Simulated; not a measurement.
**ZrGeTe3 (built on the sites of a database entry of ZrPbO3): the cell at rest**

Wanted: the relaxed cell of ZrGeTe3 (built on the sites of a database entry of ZrPbO3).

Method: DFT PBEsol, scalar-relativistic, plane waves, PAW.

The structure was built from a prototype and need not be the compound's stable phase.

**1. Set-up**

It takes space group Pm-3m (No. 221, cubic). The conventional cell has a = 4.774 Å, b = 4.774 Å, c = 4.774 Å, α = 90.00°, β = 90.00°, γ = 90.00°. Zr has 6 Te at 2.39 Å nearest. Ge has 12 Te at 3.38 Å nearest. Nearest to Te lie 2 Zr at 2.39 Å and 4 Ge at 3.38 Å. Farther neighbours and most contacts between anions are not listed.

**2. Probe on a coarse mesh**

A quick single point on a coarse mesh tells whether the cell has a gap and how far it is from rest, which sets the k mesh and smearing that follow.

input.yaml reads:

```yaml
crystal:
  lattice:
    - [4.77411, 0.0, 0.0]
    - [0.0, 4.77411, 0.0]
    - [0.0, 0.0, 4.77411]
  atoms:
    - { symbol: Zr, position: [0.0, 0.0, 0.0] }
    - { symbol: Ge, position: [0.5, 0.5, 0.5] }
    - { symbol: Te, position: [0.5, 0.0, 0.0] }
    - { symbol: Te, position: [0.0, 0.0, 0.5] }
    - { symbol: Te, position: [0.0, 0.5, 0.0] }
kpoints:
  mp_grid: { grid: [4, 4, 4] }
hamiltonian:
  xc: pbesol
scf:
  occupations: { method: gaussian, width: 0.1 }
output:
  forces: true
  stress: true
  eigenvalues: true
```

Run with:

```sh
dft run input.yaml --threads 8 --pin off --max-ram 14336MiB --backend cpu --events-out ev --progress --plain --runs-dir out
```

Numbers of over 12 decimals in the logs are rounded to 6 here.

Output:

```text
Engine: dft, aarch64-unknown-linux-gnu
Pseudopotentials: kind: paw
Pseudopotential: Zr, paw, valence charge 12, recommended cutoff 420 eV (normal), Zr.paw
Pseudopotential: Ge, paw, valence charge 14, recommended cutoff 420 eV (normal), Ge.paw
Pseudopotential: Te, paw, valence charge 16, recommended cutoff 420 eV (normal), Te.paw
Functional definition: PBEsol
  exchange = pbesol_x
[...]
k-point 0: bands = [... 33 lower, 12.7791, 13.2767, 13.2767, 13.2767, 14.5284, 14.5284, 14.5284, 16.8339, ... 3 higher]
  k-point 1: bands = [... 33 lower, 12.0545, 12.7315, 13.3321, 14.3016, 14.3016, 15.1664, 15.1664, 15.4067, ... 3 higher]
  k-point 2: bands = [... 33 lower, 11.5251, 12.9041, 13.3903, 13.8518, 14.7652, 14.7652, 14.8515, 14.8515, ... 3 higher]
  k-point 9: bands = [... 33 lower, 9.5447, 14.9481, 14.9481, 14.9481, 15.7313, 15.7313, 15.7313, 19.4258, ... 3 higher]
[key lines of the parts left out:]
SCF converged after 7 iterations
Free energy (F): -29079.639225 eV
Fermi energy:    14.072845 eV
P = ⅓ Tr σ = 49.0505 GPa (490.505 kbar)
```

It took 1.1 s on 8 threads of Arm Neoverse V2, shared host; peak memory 0.53 GiB; 3.9 s of CPU time.

Numbers from this step:

| Item | Value |
| --- | --- |
| pressure | 49.05 GPa |
| volume per atom | 21.76 Å³ |
| gap on the k-mesh | 0 eV |

The coarse mesh shows no gap and a pressure of 49.1 GPa.

**3. Coarse relaxation**

A rough relaxation comes first, because large forces or stress need no tight tolerances yet.

Edit input.yaml of step 2 so:

```diff
@@ -21 +21,6 @@
   eigenvalues: true
+relax:
+  adjacent_minimum: "off"
+  f_tol: 0.05
+  max_steps: 80
+  cell: { stress_tol: 0.5 }
```

Output:

```text
[...]
Crystal: 5 atoms, lattice volume = 108.812 Å³
Basis set: ecut = 420 eV, 2103 PW (Γ), exchange–correlation on 64×64×64 points (8 copies of the dense FFT grid, shifted against one another)
Bands: 45, of which v1, the nominal top of the filled ones, is band 37 counted from 1 (36 counted from 0)
Symmetry: 48 space group operations
[...]
k-points: 10 of 64
[...]
F+E_penalty+E_count = -29085.86861337 eV   max|allowed force component| = 3.576e-30 eV/Å   (the final SCF, on the basis selected at the relaxed cell)
  cell:  # Å, volume = 165.5714 Å³
    - [5.491131, 0, 0]
    - [0, 5.491131, 0.0]
    - [0, 0.0, 5.491131]
  atoms:
    - { symbol: Zr, position: [0, 0, 0] }
    - { symbol: Ge, position: [0.5, 0.5, 0.5] }
    - { symbol: Te, position: [0.5, 0, 0] }
    - { symbol: Te, position: [0, 0, 0.5] }
    - { symbol: Te, position: [0, 0.5, 0] }
[key lines of the parts left out:]
SCF converged after 4 iterations
Free energy (F): -29085.868613 eV
Fermi energy:    7.665778 eV
P = ⅓ Tr σ = 0.2524 GPa (2.524 kbar)
```

It took 6.7 s on 8 threads; peak memory 0.67 GiB.

The steps of the relaxation:

```
step  energy less that of the first step (eV)  largest force component (eV/Å)  pressure (GPa)  volume (Å³)
   1                                   0.0000                          0.0000           49.05       108.81
   2                                  -3.7094                          0.0000           24.78       125.51
   3                                  -5.5907                          0.0000            9.63       143.84
   4                                  -6.1199                          0.0000            0.53       161.59
   5                                  -6.1216                          0.0000            0.03       162.76
  6*                                  -6.2170                          0.0000            1.18       162.76
   7                                  -6.2290                          0.0000            0.25       165.57
  8*                                  -6.2294                          0.0000            0.25       165.57
```

Relaxation steps marked * repeat the geometry before them on a plane-wave basis chosen anew for their cell, so energy and pressure can jump there.

Forces are held to the 48 operations that the run works with; a distortion that breaks them can't arise in this run.

```
     cell as run  before  after   change
           a (Å)   4.774  5.491  +15.0 %
           b (Å)   4.774  5.491  +15.0 %
           c (Å)   4.774  5.491  +15.0 %
volume (Å³/atom)   21.76  33.11  +52.2 %
```

Final coordinates:

```xyz
5
Lattice="5.4911 0.0000 0.0000 0.0000 5.4911 0.0000 0.0000 0.0000 5.4911" Properties=species:S:1:pos:R:3 pbc="T T T"
Zr    0.0000    0.0000    0.0000
Ge    2.7456    2.7456    2.7456
Te    2.7456    0.0000    0.0000
Te    0.0000    0.0000    2.7456
Te    0.0000    2.7456    0.0000
```

This step gave:

```yaml
pressure: 0.2524 GPa
volume_per_atom: 33.11 Å³
```

In this step the volume went from 21.76 to 33.11 Å³/atom.

**4. Relaxation**

Harmonic phonons are second derivatives at a point where the forces vanish, and they are wanted at zero stress, so atoms and cell are relaxed first.

input.yaml reads:

```yaml
crystal:
  lattice:
    - [5.4911310068, 0.0, 0.0]
    - [0.0, 5.4911310068, 0.0]
    - [0.0, 0.0, 5.4911310068]
  atoms:
    - { symbol: Zr, position: [0.0, 0.0, 0.0] }
    - { symbol: Ge, position: [0.5, 0.5, 0.5] }
    - { symbol: Te, position: [0.5, 0.0, 0.0] }
    - { symbol: Te, position: [0.0, 0.0, 0.5] }
    - { symbol: Te, position: [0.0, 0.5, 0.0] }
kpoints:
  mp_grid: { grid: [6, 6, 6] }
hamiltonian:
  xc: pbesol
scf:
  occupations: { method: gaussian, width: 0.1 }
output:
  forces: true
  stress: true
  eigenvalues: true
  write_density: true
  write_potential: true
  elf: true
  volumetric_format: npy
relax:
  adjacent_minimum: "off"
  f_tol: 0.005
  max_steps: 80
  cell: { stress_tol: 0.05 }
```

Output:

```text
[...]
Crystal: 5 atoms, lattice volume = 165.571 Å³
Basis set: ecut = 420 eV, 3239 PW (Γ), exchange–correlation on 80×80×80 points (8 copies of the dense FFT grid, shifted against one another)
Bands: 45, of which v1, the nominal top of the filled ones, is band 37 counted from 1 (36 counted from 0)
[... 1 set-up line as in the run before ...]
[...]
k-points: 20 of 216
[...]
SCF iter   1: F=—  HF=-29085.844676 eV  |F-HF|=—  |Δ(HF+E_count)|=         —  Δρ=2.35e-3  dr2=1.23e-2  ethr=1.77e-3  ⟨swp⟩=6.9  Hψ=3682  notcnv=0
[...]
SCF iter   7: F=-29085.841944 eV  HF=-29085.841944 eV  |F-HF|=1.49e-8  |Δ(HF+E_count)|=   2.64e-7  Δρ=3.74e-6  dr2=3.84e-8  ethr=1.35e-10  ⟨swp⟩=12.3  Hψ=7221  notcnv=0
SCF 1 converged in 7 iterations: F = -29085.841944 eV  dr2 = 3.84e-8
[...]
relax step   1: F+E_penalty+E_count = -29085.84194444 eV  Δ(F+E_penalty+E_count) = +0.000e0 eV  max|allowed force component| = 4.946e-29 eV/Å  Δτ_max = 0.0000 Å  P = +0.113 GPa  Ω = 165.571 Å³  (7 SCF iters, dr2 threshold 1.00e-7 eV, accepted)
Crystal: 5 atoms, lattice volume = 166.040 Å³
[...]
SCF iter   5: F=-29085.841998 eV  HF=-29085.841998 eV  |F-HF|=4.79e-9  |Δ(HF+E_count)|=   1.14e-7  Δρ=2.10e-6  dr2=7.92e-9  ethr=4.33e-11  ⟨swp⟩=8.0  Hψ=5915  notcnv=0
SCF 2 converged in 5 iterations: F = -29085.841998 eV  dr2 = 7.92e-9
relax step   2: F+E_penalty+E_count = -29085.84199825 eV  Δ(F+E_penalty+E_count) = -5.381e-5 eV  max|allowed force component| = 7.394e-29 eV/Å  Δτ_max = 0.0000 Å  P = -0.029 GPa  Ω = 166.040 Å³  energy of the carried Pulay correction = -6.862e-5 eV  (5 SCF iters, dr2 threshold 3.20e-8 eV, accepted)
[...]
SCF iter   5: F=-29085.842058 eV  HF=-29085.842058 eV  |F-HF|=5.09e-11  |Δ(HF+E_count)|=  8.00e-11  Δρ=1.33e-7  dr2=4.03e-11  ethr=1.00e-12  ⟨swp⟩=8.6  Hψ=4724  notcnv=0
SCF 3 converged in 5 iterations: F = -29085.842058 eV  dr2 = 4.03e-11
relax step   3: F+E_penalty+E_count = -29085.84205753 eV  Δ(F+E_penalty+E_count) = -5.928e-5 eV  max|allowed force component| = 3.192e-29 eV/Å  Δτ_max = 0.0000 Å  P = -0.029 GPa  Ω = 166.040 Å³  stress off target by 2.88e-2 GPa  SCF on the basis re-selected at this cell (its energy is not comparable with the rows above)  (5 SCF iters)
[...]
SCF converged after 5 iterations
Free energy (F): -29085.842058 eV
[...]
Internal energy: -29085.808614 eV  (E = F + TS)
E sigma→0 (E₀):  -29085.825336 eV
Entropy (-TS):   -0.033444 eV (-6.689 meV/atom)
Fermi energy:    7.782563 eV
[...]
--- Stress (GPa, compression-positive) ---
       -0.028779      -0.000000       0.000000
       -0.000000      -0.028779      -0.000000
        0.000000      -0.000000      -0.028779
  P = ⅓ Tr σ = -0.0288 GPa (-0.288 kbar)
--- Band table (eV; the first three rows and the last of 20) ---
  k-point 0: bands = [... 33 lower, 6.8123, 7.1686, 7.1686, 7.1686, 7.7334, 7.7334, 7.7334, 9.4456, ... 4 higher]
  k-point 1: bands = [... 33 lower, 6.5773, 6.6558, 7.1273, 7.1273, 7.7463, 8.3714, 8.3714, 8.7909, ... 4 higher]
  k-point 2: bands = [... 33 lower, 6.1196, 6.3858, 7.2818, 7.2818, 7.7728, 7.9632, 8.4837, 8.4837, ... 4 higher]
  k-point 19: bands = [... 33 lower, 4.3063, 8.3164, 8.3164, 8.3164, 8.4399, 8.4399, 8.4399, 10.9743, ... 4 higher]
--- Relaxed structure (2 steps of the walk, 2 accepted, 1 SCFs on fresh bases) ---
[...]
cell:  # Å, volume = 166.0400 Å³
    - [5.496306, 0, 0]
    - [0, 5.496306, 0.0]
    - [0, 0.0, 5.496306]
  atoms:
    - { symbol: Zr, position: [0, 0, 0] }
    - { symbol: Ge, position: [0.500000, 0.500000, 0.500000] }
    - { symbol: Te, position: [0.500000, 0, 0] }
    - { symbol: Te, position: [0, 0, 0.500000] }
    - { symbol: Te, position: [0, 0.500000, 0] }
```

Run time: 4.4 s. Hardware: 8 threads; peak memory 0.75 GiB; 29 s of CPU time.

Little changed from the start: no atom moved by 0.005 Å and no cell edge by 0.1 %.

This step gave:

* pressure: -0.02878 GPa
* volume per atom: 33.21 Å³

Electrostatic potential energy in the ac plane at fractional y = 0.000, with atoms of Zr and Te within 0.2 Å of it. With pseudopotentials it is smooth inside the atoms' cores, unlike the true potential.

Values in eV, 15 rows by 15 columns, each cell a mean:
```
-53 -48 -18   0   1  -9  18  47  38  -1  -6   3  -5 -33 -53
-39 -25  -5   4   5  -4  -8   3  -2  -9   1   6   1 -13 -33
 -7  -3   4   8   9   6  -1  -6  -5   2   8   9   6   1  -5
  2   4   7  10  11  10   8   7   8   9  10  10   9   6   3
 -7  -3   5   9  11  12  11  11  11  11  11  10   8   1  -6
  6  -7  -5   6  11  12  12  12  12  12  11   9   2  -9  -1
 47  20  -9   2  10  12  12  12  12  12  11   8  -5  -2  38
 49  31  -8   1  10  12  12  12  12  12  11   7  -6   3  47
 30   3  -8   4  10  12  12  12  12  12  11   8  -1  -8  18
 -9  -8   1   8  11  12  12  12  12  12  12  10   6  -4  -9
 -1   3   7  10  11  11  10  10  10  11  11  11   9   5   1
 -1   2   6   9  10   8   4   1   2   6   9  10   8   4   0
-22 -12  -1   6   7   1  -8  -8  -9  -5   5   7   4  -5 -18
-51 -40 -12   2   3  -8   3  31  20  -7  -3   4  -3 -25 -48
-53 -51 -22  -1  -1  -9  30  49  47   6  -7   2  -7 -39 -53
```
Columns run along a (5.5 Å; values clipped at the 3rd and 97th percentile), rows up along c (5.5 Å). Atoms in or near the plane, at fractional coordinates: Zr at (0.00, 0.00), Te at (0.50, 0.00), Te at (0.00, 0.50).

Valence density in the ac plane at fractional y = 0.000, with atoms of Zr and Te within 0.2 Å of it. It is the smooth field of the valence electrons, not physical close to the nuclei.

Ten steps, logarithmic in the rise over the least value, from '0' (0 e/Å³) to '9' (15 e/Å³), each cell a mean:
```
764234798632357
653223566422245
321112233211123
221111111111122
332100000001123
653100000001246
974210000001368
984210000001369
863210000001257
442100000001234
322100111001123
221111222111122
542122344321134
664224687532256
665234899632367
```
Columns run along a (5.5 Å), rows up along c (5.5 Å). Atoms in or near the plane, at fractional coordinates: Zr at (0.00, 0.00), Te at (0.50, 0.00), Te at (0.00, 0.50).

ELF in the ac plane at fractional y = 0.000, with atoms of Zr and Te within 0.2 Å of it. It is the smooth field of the valence electrons, not physical close to the nuclei.

Values, 15 rows by 15 columns, each cell a mean:
```
0.46 0.75 0.55 0.30 0.60 0.52 0.20 0.03 0.07 0.36 0.61 0.47 0.33 0.73 0.64
0.76 0.64 0.28 0.24 0.59 0.59 0.43 0.30 0.35 0.51 0.64 0.43 0.18 0.46 0.73
0.38 0.26 0.15 0.20 0.45 0.61 0.58 0.53 0.55 0.60 0.57 0.32 0.15 0.18 0.33
0.47 0.46 0.39 0.27 0.25 0.40 0.55 0.59 0.58 0.49 0.32 0.24 0.32 0.43 0.47
0.60 0.62 0.63 0.47 0.22 0.16 0.25 0.33 0.30 0.20 0.16 0.32 0.57 0.64 0.61
0.31 0.43 0.56 0.59 0.35 0.12 0.07 0.08 0.08 0.08 0.20 0.49 0.60 0.51 0.36
0.03 0.18 0.46 0.59 0.48 0.17 0.04 0.02 0.03 0.08 0.30 0.58 0.55 0.35 0.07
0.10 0.12 0.43 0.59 0.51 0.19 0.04 0.02 0.02 0.08 0.33 0.59 0.53 0.30 0.03
0.13 0.31 0.51 0.60 0.42 0.13 0.05 0.04 0.04 0.07 0.25 0.55 0.58 0.43 0.20
0.50 0.55 0.62 0.55 0.27 0.12 0.13 0.19 0.17 0.12 0.16 0.40 0.61 0.59 0.52
0.60 0.60 0.54 0.35 0.21 0.27 0.42 0.51 0.48 0.35 0.22 0.25 0.45 0.59 0.60
0.33 0.28 0.22 0.21 0.35 0.55 0.60 0.59 0.59 0.59 0.47 0.27 0.20 0.24 0.30
0.62 0.44 0.18 0.22 0.54 0.62 0.51 0.43 0.46 0.56 0.63 0.39 0.15 0.28 0.55
0.70 0.76 0.44 0.28 0.60 0.55 0.31 0.12 0.18 0.43 0.62 0.46 0.26 0.64 0.75
0.17 0.70 0.62 0.33 0.60 0.50 0.13 0.10 0.03 0.31 0.60 0.47 0.38 0.76 0.46
```
Columns run along a (5.5 Å), rows up along c (5.5 Å). Atoms in or near the plane, at fractional coordinates: Zr at (0.00, 0.00), Te at (0.50, 0.00), Te at (0.00, 0.50).

In this step the volume went from 33.11 to 33.21 Å³/atom.

**5. Relaxing to small forces for the phonons**

Phonons need a cell at rest on their own settings, so the relaxation is repeated with tight tolerances on forces and stress, using the mesh and the filling of the phonon run that follows.

input.yaml reads:

```yaml
crystal:
  lattice:
    - [5.4963056726, 0.0, 0.0]
    - [0.0, 5.4963056726, 0.0]
    - [0.0, 0.0, 5.4963056726]
  atoms:
    - { symbol: Zr, position: [0.0, 0.0, 0.0] }
    - { symbol: Ge, position: [0.5, 0.5, 0.5] }
    - { symbol: Te, position: [0.5, 0.0, 0.0] }
    - { symbol: Te, position: [0.0, 0.0, 0.5] }
    - { symbol: Te, position: [0.0, 0.5, 0.0] }
kpoints:
  mp_grid: { grid: [6, 6, 6] }
hamiltonian:
  xc: pbesol
scf:
  occupations: { method: methfessel_paxton, width: 0.15 }
output:
  forces: true
  stress: true
  eigenvalues: true
relax:
  adjacent_minimum: "off"
  f_tol: 0.001
  max_steps: 60
  cell: { stress_tol: 0.01 }
```

Output:

```text
[...]
Crystal: 5 atoms, lattice volume = 166.040 Å³
Basis set: ecut = 420 eV, 3239 PW (Γ), exchange–correlation on 80×80×80 points (8 copies of the dense FFT grid, shifted against one another)
Bands: 45, of which v1, the nominal top of the filled ones, is band 37 counted from 1 (36 counted from 0)
[... 1 set-up line as in the run before ...]
[...]
k-points: 20 of 216
[...]
--- Relaxed structure (2 steps of the walk, 2 accepted, 1 SCFs on fresh bases) ---
[...]
cell:  # Å, volume = 165.8769 Å³
    - [5.494505, 0, 0]
    - [0, 5.494505, 0]
    - [0, 0, 5.494505]
  atoms:
    - { symbol: Zr, position: [0, 0, 0] }
    - { symbol: Ge, position: [0.500000, 0.500000, 0.500000] }
    - { symbol: Te, position: [0.500000, 0, 0] }
    - { symbol: Te, position: [0, 0, 0.500000] }
    - { symbol: Te, position: [0, 0.500000, 0] }
[key lines of the parts left out:]
SCF converged after 6 iterations
Free energy (F): -29085.827477 eV
Fermi energy:    7.796015 eV
P = ⅓ Tr σ = 0.0094 GPa (0.094 kbar)
```

It took 4.8 s on 8 threads; peak memory 0.74 GiB.

Little changed from the start: no atom moved by 0.005 Å and no cell edge by 0.1 %.

Numbers from this step:

```
pressure        : 0.009418 GPa
volume per atom : 33.18 Å³
```

The forces vanish by symmetry and the pressure is 0.009 GPa, within the tolerances set. The cell now holds 33.18 Å³/atom.

**6. Summary of results**

```
space group after relaxation (within 0.01 Å) : Pm-3m
lattice constant a                           : 5.495 Å
lattice constant b                           : 5.495 Å
lattice constant c                           : 5.495 Å
volume per atom                              : 33.2 Å³
```

In words: The forces vanish by symmetry and the pressure is 0.009 GPa, within the tolerances set. The cell now holds 33.18 Å³/atom. The relaxation keeps the symmetry of its start, so it says nothing on stability against lower symmetry. Spin-orbit coupling is left out, which can matter for the heavy elements here. The starting cell was built on a prototype and not taken from a measurement, so the phase need not exist.

[Logs are printed without paths, hosts, clocks, repeated set-up lines and the standing remarks that a program may print on its own settings, such as how far it seeks lower states.]

[Hosts, paths, dates, database ids (printed as entryN), source tags and the programs' standing remarks are cut or masked in the printed files.]
